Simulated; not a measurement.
# ZrB2 (P6/mmm): thermal expansion from first principles

How much does ZrB2 expand with temperature?

Method: DFT LDA, scalar-relativistic, plane waves, PAW; PAW set soft_1.

## 1. Starting point

The structure is hexagonal, space group P6/mmm (No. 191). Conventional cell: a = 3.170 Å, b = 3.170 Å, c = 3.533 Å, α = 90.00°, β = 90.00°, γ = 120.00°. Nearest to Zr lie 12 B at 2.54 Å. B has 3 B at 1.83 Å and 6 Zr at 2.54 Å nearest. Farther neighbours are not listed.

## 2. A first coarse run

A cheap single point shows whether the cell is a metal or an insulator and how far it is from rest; that sets the k-mesh and the occupations of what follows.

File input.yaml:

```yaml
crystal:
  lattice:
    - [3.17, 0.0, 0.0]
    - [-1.585, 2.74530053, 0.0]
    - [0.0, 0.0, 3.533]
  atoms:
    - { symbol: Zr, position: [0.0, 0.0, 0.0] }
    - { symbol: B, position: [0.3333333333, 0.6666666667, 0.5] }
    - { symbol: B, position: [0.6666666667, 0.3333333333, 0.5] }
kpoints:
  mp_grid: { grid: [6, 6, 6] }
hamiltonian:
  xc: lda
  pseudopotentials: { kind: paw, paw: { folder: soft_1 }, xc_functional: pbe }
scf:
  occupations: { method: gaussian, width: 0.1 }
  lower_state_search: "off"
output:
  forces: true
  stress: true
  eigenvalues: true
```

Command:

```console
$ dft run input.yaml --threads 18 --pin off --max-ram 92160MiB --backend cuda --events-out ev --progress --plain --runs-dir out --max-vram 78GiB
```

Numbers of over 12 decimals in the logs are rounded to 6 here.

The log of the run:

```text
Engine: dft, aarch64-unknown-linux-gnu
Pseudopotentials: kind: paw
Pseudopotential: Zr, paw, valence charge 12, recommended cutoff 420 eV (normal), soft_1/Zr.paw
Pseudopotential: B, paw, valence charge 3, recommended cutoff 420 eV (normal), soft_1/B.paw
Functional definition: SPW92
  exchange = slater_x
  correlation = pw_c
device memory: the entry about to start is reckoned to put 0.7 GiB on a device that reports 118.1 GiB free (of which the cap on the GPU budget leaves the run 78.0 GiB)
GPU FFT provider: cuFFT
GPU libraries: cuBLAS 13.8.1, cuFFT 12.4.0, cuSOLVER 12.3.2
GPU matrix products: emulated (plane waves: as basis.precision tells), large ones in fixed point in workspaces of 1.00 GiB
Crystal: 3 atoms, lattice volume = 30.746 Å³
Basis set: ecut = 420 eV, 575 PW (Γ)
Bands: 13, of which v1, the nominal top of the filled ones, is band 9 counted from 1 (8 counted from 0)
Symmetry: 24 space group operations
Space group: P6/mmm (ITA 191), of the structure as read, at distance tolerance 3.1e-5 Å
k-points: 28 of 216
Non-local potential: Zr, projectors of the file, l = 0: 3, l = 1: 2, l = 2: 2, l = 3: 1
Non-local potential: B, projectors of the file, l = 0: 2, l = 1: 2, l = 2: 1
PAW form: soft (Blöchl's): semilocal exchange-correlation on the pseudo side does not see the compensation charge
PAW frozen core: Zr, regenerated for the run's functional, and the local potential with it (the file was generated under x = pbe(κ = 0.804, μ = 0.219515), c = pbe(β = 0.066725))
PAW frozen core: B, regenerated for the run's functional, and the local potential with it (the file was generated under x = pbe(κ = 0.804, μ = 0.219515), c = pbe(β = 0.066725))
PAW one-centre angular grid: Zr, 590 points (default); XC on 64 Gauss nodes
PAW one-centre angular grid: B, 110 points (default); XC on 64 Gauss nodes
Initial density: superposition of atomic densities (chi_scale 0.1, normalization cell, long waves kept (reshape's long-wave potential 0.00 eV rms))
Initial wavefunctions: pseudopotential atomic-orbital guess
GPU buffer pool allocated for 13824 grid points (all kernels)
GPU transforms: local potential and band sums: pruned to the plane-wave sphere, on 24×24×24
Functional: x = slater, c = lda
SCF iter   1: F=—  HF=-4380.735768 eV  |F-HF|=—  |Δ(HF+E_count)|=         —  Δρ=5.59e-2  dr2=1.79e0  ethr=3.10e-3  ⟨swp⟩=5.0  Hψ=1819  notcnv=0
preconditioner: auto → none  [insulator: Δε(μ)=0.257 eV  Ē_g=16.937 eV  σ=0.100 eV  W_gap=0.59  n_scr=8 (ndim 8)  ℏωp=26.8 eV  f_vac=0.000  D(μ)=1.44/eV (n_scr^D=20)  ε∞_Penn≈3.5]
SCF iter   2: F=—  HF=-4380.319877 eV  |F-HF|=—  |Δ(HF+E_count)|=   4.16e-1  Δρ=2.64e-2  dr2=4.02e-1  ethr=3.10e-3  ⟨swp⟩=2.7  Hψ=889  notcnv=0
SCF iter   3: F=—  HF=-4380.211350 eV  |F-HF|=—  |Δ(HF+E_count)|=   1.09e-1  Δρ=8.43e-3  dr2=1.26e-2  ethr=2.23e-3  ⟨swp⟩=2.0  Hψ=706  notcnv=0
SCF iter   4: F=—  HF=-4380.212643 eV  |F-HF|=—  |Δ(HF+E_count)|=   1.29e-3  Δρ=1.34e-3  dr2=4.21e-4  ethr=6.99e-5  ⟨swp⟩=2.7  Hψ=574  notcnv=0
SCF iter   5: F=—  HF=-4380.212734 eV  |F-HF|=—  |Δ(HF+E_count)|=   9.17e-5  Δρ=1.60e-4  dr2=7.50e-6  ethr=2.34e-6  ⟨swp⟩=2.5  Hψ=593  notcnv=0
SCF iter   6: F=—  HF=-4380.212743 eV  |F-HF|=—  |Δ(HF+E_count)|=   8.85e-6  Δρ=2.55e-5  dr2=9.05e-8  ethr=5.56e-10  ⟨swp⟩=4.0  Hψ=2549  notcnv=0
SCF iter   7: F=-4380.212743 eV  HF=-4380.212743 eV  |F-HF|=4.83e-10  |Δ(HF+E_count)|=   3.76e-8  Δρ=4.85e-6  dr2=3.16e-9  ethr=5.03e-10  ⟨swp⟩=2.1  Hψ=1295  notcnv=0
SCF 1 converged in 7 iterations: F = -4380.212743 eV  dr2 = 3.16e-9
  greatest PAW one-centre occupation: 0.994 electrons in one spin orbital (limit 2), on the Zr atom at site 0 (counted from 0), in its partial waves of l = 0
SCF converged after 7 iterations
Free energy (F): -4380.212743 eV
Harris-Foulkes:  -4380.212743 eV  (|F-HF|=4.83e-10)
Internal energy: -4380.207620 eV  (E = F + TS)
E sigma→0 (E₀):  -4380.210182 eV
Entropy (-TS):   -0.005123 eV (-1.708 meV/atom)
Fermi energy:    15.110947 eV
--- Per-component energies (eV) ---
  E_band       = -29.194489
  E_kinetic    = 418.950615
  E_local      = -534.269734  (includes V_loc(G=0)·N_el)
  E_nonlocal   = 94.415203
  E_hartree    = 179.096979
  E_xc         = -221.550307
  E_vxc        = -263.070204  (∫ρ·V_xc dr)
  E_paw        = -3003.127820  (= ΣΔE_a)
  E_vpaw       = -103.413613  (= ΣTr[D̂ρ^β])
  E_aug_tail   = -0.000005  (compensation charges beyond the density's cutoff)
  E_ewald      = -1314.184620
  E_core_change = 0.462069  (= ΣΔE_core)
  E_smearing   = -0.005123  (= −TS)
  E_closure    = 0.000000  (closes the sum)
  Σ components = -4380.212743   (vs F -4380.212743, Δ=0.00e0)
--- Forces (eV/Å), atoms counted from 1 ---
  atom   1  Zr     0.00000000     0.00000000     0.00000000
  atom   2  B      0.00000000     0.00000000     0.00000000
  atom   3  B     -0.00000000    -0.00000000     0.00000000
  max |Σ_I F_I| component: 1.85e-17 eV/Å
--- Stress (GPa, compression-positive) ---
       -8.113544       0.000000       0.000000
       -0.000000      -8.113544       0.000000
        0.000000       0.000000      -9.388860
  P = ⅓ Tr σ = -8.5386 GPa (-85.386 kbar)
--- Band table (eV; the first three rows and the last of 28) ---
  k-point 0: bands = [... 5 lower, 12.8680, 12.8680, 12.9031, 13.1859, 18.8614, 18.8614, 19.6433, 19.6433]
  k-point 1: bands = [... 5 lower, 11.2531, 13.1266, 13.1266, 14.7215, 17.4900, 17.4900, 18.8672, 18.8672]
  k-point 2: bands = [... 5 lower, 9.4967, 13.8505, 13.8505, 16.2393, 16.2393, 16.3637, 17.3036, 17.3036]
  k-point 27: bands = [... 5 lower, 6.8601, 10.6021, 12.8570, 12.8570, 19.5358, 21.5383, 21.5383, 22.0527]
```

Wall time 1 s (1 × NVIDIA GB200 with 18 threads of Arm Neoverse V2, shared host); peak memory 1.1 GiB; 1.7 s of CPU time.

In the SCF lines HF is the Harris–Foulkes energy and dr2 the Hartree energy of the density residual, in eV; the loop may stop once dr2 is under the threshold and the program's other checks hold. Hψ counts applications of the Hamiltonian.

This step gave:

```yaml
pressure: -8.539 GPa
volume_per_atom: 10.25 Å³/atom
gap_on_the_k_mesh: 0 eV
```

The start is under -8.5 GPa at this level and looks like a metal on this mesh.

## 3. A loose first relaxation

The start is far from rest, so a relaxation with loose thresholds first brings it near the minimum.

input.yaml: that of step 2 with these lines changed.

```diff
@@ -10,3 +10,3 @@
 kpoints:
-  mp_grid: { grid: [6, 6, 6] }
+  mp_grid: { grid: [9, 9, 6] }
 hamiltonian:
@@ -21 +21,6 @@
   eigenvalues: true
+relax:
+  adjacent_minimum: "off"
+  f_tol: 0.05
+  max_steps: 80
+  cell: { stress_tol: 0.5 }
```

The log of the run:

```text
[...]
Crystal: 3 atoms, lattice volume = 30.746 Å³
Basis set: ecut = 420 eV, 575 PW (Γ)
Bands: 13, of which v1, the nominal top of the filled ones, is band 9 counted from 1 (8 counted from 0)
Symmetry: 24 space group operations
[...]
k-points: 48 of 486
[...]
SCF iter   1: F=—  HF=-4380.777254 eV  |F-HF|=—  |Δ(HF+E_count)|=         —  Δρ=5.57e-2  dr2=1.78e0  ethr=3.10e-3  ⟨swp⟩=5.0  Hψ=3097  notcnv=0
[...]
SCF iter   2: F=—  HF=-4380.369119 eV  |F-HF|=—  |Δ(HF+E_count)|=   4.08e-1  Δρ=2.72e-2  dr2=3.82e-1  ethr=3.10e-3  ⟨swp⟩=2.1  Hψ=1242  notcnv=0
[...]
SCF iter   6: F=-4380.256262 eV  HF=-4380.256262 eV  |F-HF|=1.67e-10  |Δ(HF+E_count)|=   2.07e-7  Δρ=9.32e-6  dr2=1.41e-8  ethr=5.56e-10  ⟨swp⟩=5.1  Hψ=3606  notcnv=0
SCF 1 converged in 6 iterations: F = -4380.256262 eV  dr2 = 1.41e-8
[...]
relax step   1: F+E_penalty+E_count = -4380.25626174 eV  Δ(F+E_penalty+E_count) = +0.000e0 eV  max|allowed force component| = 3.084e-17 eV/Å  Δτ_max = 0.0000 Å  P = -8.702 GPa  Ω = 30.746 Å³  (6 SCF iters, dr2 threshold 1.00e-7 eV, accepted)
[...]
Crystal: 3 atoms, lattice volume = 29.155 Å³
Basis set: ecut = 420 eV, 563 PW (Γ)
[...]
iter 1 solved again at ethr=1.09e-4 eV; its pass at ethr=3.10e-3 eV (dr2=1.97e-2 eV) is discarded
[...]
SCF iter   2: F=—  HF=-4380.275213 eV  |F-HF|=—  |Δ(HF+E_count)|=   4.77e-3  Δρ=2.50e-3  dr2=3.56e-3  ethr=1.07e-4  ⟨swp⟩=2.0  Hψ=1031  notcnv=0
[...]
SCF iter   6: F=-4380.274105 eV  HF=-4380.274105 eV  |F-HF|=9.91e-11  |Δ(HF+E_count)|=   1.36e-8  Δρ=2.18e-6  dr2=7.66e-10  ethr=3.86e-10  ⟨swp⟩=2.0  Hψ=2391  notcnv=0
SCF 2 converged in 6 iterations: F = -4380.274105 eV  dr2 = 7.66e-10
relax step   2: F+E_penalty+E_count = -4380.27410464 eV  Δ(F+E_penalty+E_count) = -1.784e-2 eV  max|allowed force component| = 2.529e-16 eV/Å  Δτ_max = 0.0000 Å  P = +4.550 GPa  Ω = 29.155 Å³  energy of the carried Pulay correction = +1.035e-3 eV  (6 SCF iters, dr2 threshold 3.00e-7 eV, accepted)
[...]
Crystal: 3 atoms, lattice volume = 29.660 Å³
[...]
SCF iter   6: F=-4380.286552 eV  HF=-4380.286552 eV  |F-HF|=5.46e-12  |Δ(HF+E_count)|=  1.27e-11  Δρ=2.06e-7  dr2=6.52e-12  ethr=2.06e-12  ⟨swp⟩=1.1  Hψ=2695  notcnv=0
SCF 3 converged in 6 iterations: F = -4380.286552 eV  dr2 = 6.52e-12
relax step   3: F+E_penalty+E_count = -4380.28655158 eV  Δ(F+E_penalty+E_count) = -1.245e-2 eV  max|allowed force component| = 2.776e-16 eV/Å  Δτ_max = 0.0000 Å  P = +0.140 GPa  Ω = 29.660 Å³  energy of the carried Pulay correction = +7.116e-4 eV  (6 SCF iters, dr2 threshold 3.00e-7 eV, accepted)
[...]
relax step   4: F+E_penalty+E_count = -4380.28709877 eV  Δ(F+E_penalty+E_count) = -5.472e-4 eV  max|allowed force component| = 1.480e-16 eV/Å  Δτ_max = 0.0000 Å  P = -0.149 GPa  Ω = 29.684 Å³  energy of the carried Pulay correction = +6.913e-4 eV  (6 SCF iters, dr2 threshold 3.00e-7 eV, accepted)
[...]
SCF iter   1: F=—  HF=-4380.286459 eV  |F-HF|=—  |Δ(HF+E_count)|=         —  Δρ=6.12e-5  dr2=1.18e-7  ethr=6.90e-8  ⟨swp⟩=3.0  Hψ=5101  notcnv=0
[...]
SCF iter   2: F=—  HF=-4380.286475 eV  |F-HF|=—  |Δ(HF+E_count)|=   1.59e-5  Δρ=3.08e-5  dr2=2.81e-8  ethr=6.53e-10  ⟨swp⟩=1.2  Hψ=650  notcnv=0
[...]
SCF iter   3: F=-4380.286475 eV  HF=-4380.286475 eV  |F-HF|=4.09e-11  |Δ(HF+E_count)|=   6.75e-8  Δρ=8.34e-7  dr2=1.18e-10  ethr=1.56e-10  ⟨swp⟩=2.0  Hψ=1039  notcnv=0
[...]
SCF iter   7: F=-4380.286475 eV  HF=-4380.286475 eV  |F-HF|=0.00e0  |Δ(HF+E_count)|=    0.00e0  Δρ=3.11e-10  dr2=8.67e-18  ethr=1.00e-12  ⟨swp⟩=1.0  Hψ=1440  notcnv=0
SCF 5 converged in 7 iterations: F = -4380.286475 eV  dr2 = 8.67e-18
relax step   5: F+E_penalty+E_count = -4380.28647526 eV  Δ(F+E_penalty+E_count) = +6.235e-4 eV  max|allowed force component| = 1.480e-16 eV/Å  Δτ_max = 0.0000 Å  P = -0.179 GPa  Ω = 29.684 Å³  stress off target by 2.18e-1 GPa  SCF on the basis re-selected at this cell (its energy is not comparable with the rows above)  (7 SCF iters)
basis re-selected at this cell: Δ(F+E_penalty+E_count) = +6.235e-4 eV, ΔP = -0.029 GPa vs the last step (what re-selecting the basis moved, of the pressure what is left beyond the Pulay correction that the steps carried, after the strain that the cell walked since its last selection, with what the two solves' SCF thresholds leave and, on support functions, any second-order correction that the steps lacked; it is no m [...]
SCF converged after 7 iterations
Free energy (F): -4380.286475 eV
[...]
Internal energy: -4380.284335 eV  (E = F + TS)
E sigma→0 (E₀):  -4380.285405 eV
Entropy (-TS):   -0.002140 eV (-0.713 meV/atom)
Fermi energy:    16.093532 eV
[...]
--- Stress (GPa, compression-positive) ---
       -0.217714      -0.000000       0.000000
       -0.000000      -0.217714       0.000000
        0.000000       0.000000      -0.100145
  P = ⅓ Tr σ = -0.1785 GPa (-1.785 kbar)
--- Band table (eV; the first three rows and the last of 48) ---
  k-point 0: bands = [... 5 lower, 13.3601, 13.3601, 13.4084, 13.8106, 19.6097, 19.6097, 20.4144, 20.4144]
  k-point 1: bands = [... 5 lower, 11.8046, 13.6282, 13.6282, 15.3127, 18.1473, 18.1473, 19.5932, 19.5932]
  k-point 2: bands = [... 5 lower, 10.0217, 14.3798, 14.3798, 16.8374, 16.8374, 17.0167, 17.9520, 17.9520]
  k-point 47: bands = [... 5 lower, 7.2920, 11.1598, 13.4251, 13.4251, 20.3456, 22.4681, 22.4681, 22.9240]
--- Relaxed structure (4 steps of the walk, 4 accepted, 1 SCFs on fresh bases) ---
  F+E_penalty+E_count = -4380.28647526 eV   max|allowed force component| = 1.480e-16 eV/Å   (the final SCF, on the basis selected at the relaxed cell)
  cell:  # Å, volume = 29.6844 Å³
    - [3.135570, 0.0, 0.0]
    - [-1.567785, 2.715483, 0.0]
    - [0.0, 0.0, 3.486294]
  atoms:
    - { symbol: Zr, position: [0, 0, 0.0] }
    - { symbol: B, position: [0.333333, 0.666667, 0.5] }
    - { symbol: B, position: [0.666667, 0.333333, 0.5] }
```

The job ended after 4.4 s (1 × NVIDIA GB200 with 18 threads; peak memory 1.1 GiB).

The steps of the relaxation:

```tsv
step	energy less that of the first step (eV)	largest force component (eV/Å)	pressure (GPa)	volume (Å³)
1	0.0000	0.0000	-8.70	30.75
2	-0.0178	0.0000	4.55	29.15
3	-0.0303	0.0000	0.14	29.66
4	-0.0308	0.0000	-0.15	29.68
5*	-0.0302	0.0000	-0.18	29.68
```

Relaxation steps marked * repeat the geometry before them on a plane-wave basis chosen anew for their cell, so energy and pressure can jump there.

The run keeps the 24 symmetry operations that it works with, so distortions that break them were not tested.

```tsv
conventional cell, symmetrised	before	after	change
a (Å)	3.170	3.136	-1.1 %
b (Å)	3.170	3.136	-1.1 %
c (Å)	3.533	3.486	-1.3 %
volume (Å³/atom)	10.25	9.89	-3.5 %
```

The relaxed structure:

```cif
data_structure
_symmetry_space_group_name_H-M 'P 1'
_symmetry_Int_Tables_number 1
_cell_length_a 3.1356
_cell_length_b 3.1356
_cell_length_c 3.4863
_cell_angle_alpha 90.000
_cell_angle_beta 90.000
_cell_angle_gamma 120.000
_cell_volume 29.68
loop_
_atom_site_label
_atom_site_type_symbol
_atom_site_fract_x
_atom_site_fract_y
_atom_site_fract_z
_atom_site_occupancy
Zr1 Zr 0.00000 0.00000 0.00000 1
B2 B 0.33333 0.66667 0.50000 1
B3 B 0.66667 0.33333 0.50000 1
```

This step gave:

| Property | Result |
| --- | --- |
| pressure | -0.1785 GPa |
| volume per atom | 9.895 Å³/atom |

The relaxation ends with a pressure of -0.18 GPa.

## 4. Finding the static equilibrium

Phonons are second derivatives about a minimum, so cell and atoms are relaxed first, inside the symmetry of the start.

input.yaml, the sections that differ from step 3:

```yaml
crystal:
  lattice:
    - [3.1355695476, 0.0, 0.0]
    - [-1.5677847738, 2.7154828835, 0.0]
    - [0.0, 0.0, 3.4862943957]
  atoms:
    - { symbol: Zr, position: [0.0, 0.0, 0.0] }
    - { symbol: B, position: [0.3333333333, 0.6666666667, 0.5] }
    - { symbol: B, position: [0.6666666667, 0.3333333333, 0.5] }
kpoints:
  mp_grid: { grid: [15, 15, 12] }
relax:
  adjacent_minimum: "off"
  f_tol: 0.005
  max_steps: 80
  cell: { stress_tol: 0.05 }
# hamiltonian, scf, output: as in step 3
```

The log of the run:

```text
[...]
Crystal: 3 atoms, lattice volume = 29.684 Å³
Basis set: ecut = 420 eV, 563 PW (Γ)
Bands: 13, of which v1, the nominal top of the filled ones, is band 9 counted from 1 (8 counted from 0)
Symmetry: 24 space group operations
[...]
k-points: 189 of 2700
[...]
k-point 188: bands = [... 5 lower, 7.3060, 11.1668, 13.4425, 13.4425, 20.3477, 22.4795, 22.4795, 22.9353]
--- Relaxed structure (3 steps of the walk, 3 accepted, 1 SCFs on fresh bases) ---
[...]
cell:  # Å, volume = 29.6590 Å³
    - [3.132798, 0, 0]
    - [-1.566399, 2.713083, 0]
    - [0, 0, 3.489480]
  atoms:
    - { symbol: Zr, position: [0, 0, 0.0] }
    - { symbol: B, position: [0.333333, 0.666667, 0.5] }
    - { symbol: B, position: [0.666667, 0.333333, 0.5] }
[key lines of the parts left out:]
SCF converged after 7 iterations
Free energy (F): -4380.295098 eV
Fermi energy:    16.075537 eV
P = ⅓ Tr σ = -0.0037 GPa (-0.037 kbar)
```

Elapsed: 5.5 s, on 1 × NVIDIA GB200 with 18 threads; peak memory 1.1 GiB; 25 s of CPU time.

Little changed from the start: no atom moved by 0.005 Å and no cell edge by 0.1 %.

Numbers from this step:

```yaml
pressure: -0.003726 GPa
volume_per_atom: 9.886 Å³/atom
```

## 5. Relaxing to small residual forces and stress

The relaxation is repeated with tighter thresholds on force and stress, since phonons are sensitive to what is left; a change of mesh or smearing in the input moves the cell too.

input.yaml, the sections that differ from step 4:

```yaml
crystal:
  lattice:
    - [3.13279833, 0.0, 0.0]
    - [-1.566399165, 2.7130829387, 0.0]
    - [0.0, 0.0, 3.4894802071]
  atoms:
    - { symbol: Zr, position: [0.0, 0.0, 0.0] }
    - { symbol: B, position: [0.3333333333, 0.6666666667, 0.5] }
    - { symbol: B, position: [0.6666666667, 0.3333333333, 0.5] }
scf:
  occupations: { method: methfessel_paxton, width: 0.2 }
  lower_state_search: "off"
relax:
  adjacent_minimum: "off"
  f_tol: 0.001
  max_steps: 60
  cell: { stress_tol: 0.01 }
# kpoints, hamiltonian, output: as in step 4
```

The log of the run:

```text
[...]
GPU FFT provider: cuFFT
GPU libraries: cuBLAS 13.8.1, cuFFT 12.4.0, cuSOLVER 12.3.2
[...]
Crystal: 3 atoms, lattice volume = 29.659 Å³
Basis set: ecut = 420 eV, 563 PW (Γ)
Bands: 13, of which v1, the nominal top of the filled ones, is band 9 counted from 1 (8 counted from 0)
Symmetry: 24 space group operations
[...]
k-points: 189 of 2700
[...]
k-point 188: bands = [... 5 lower, 7.3064, 11.1667, 13.4429, 13.4429, 20.3472, 22.4793, 22.4793, 22.9351]
--- Relaxed structure (2 steps of the walk, 2 accepted, 1 SCFs on fresh bases) ---
[...]
cell:  # Å, volume = 29.6585 Å³
    - [3.132685, 0.0, 0.0]
    - [-1.566342, 2.712985, 0]
    - [0.0, 0, 3.489680]
  atoms:
    - { symbol: Zr, position: [0, 0, 0.0] }
    - { symbol: B, position: [0.333333, 0.666667, 0.500000] }
    - { symbol: B, position: [0.666667, 0.333333, 0.500000] }
[key lines of the parts left out:]
SCF converged after 4 iterations
Free energy (F): -4380.294418 eV
Fermi energy:    16.070254 eV
P = ⅓ Tr σ = -0.0038 GPa (-0.038 kbar)
```

Wall time 4.4 s (1 × NVIDIA GB200 with 18 threads); peak memory 1.1 GiB; 20 s of CPU time.

Little changed from the start: no atom moved by 0.005 Å and no cell edge by 0.1 %.

Numbers from this step:

* pressure: -0.003787 GPa

The residual pressure is -0.0038 GPa, small enough for phonons.

(Continued in part 2 of 2.)

[Logs are printed without paths, hosts, clocks, repeated set-up lines and the standing remarks that a program may print on its own settings, such as how far it seeks lower states.]

[Hosts, paths, dates, database ids (printed as entryN), source tags and the programs' standing remarks are cut or masked in the printed files.]

[A step with changed settings may run another functional than the one named; its input shows which.]
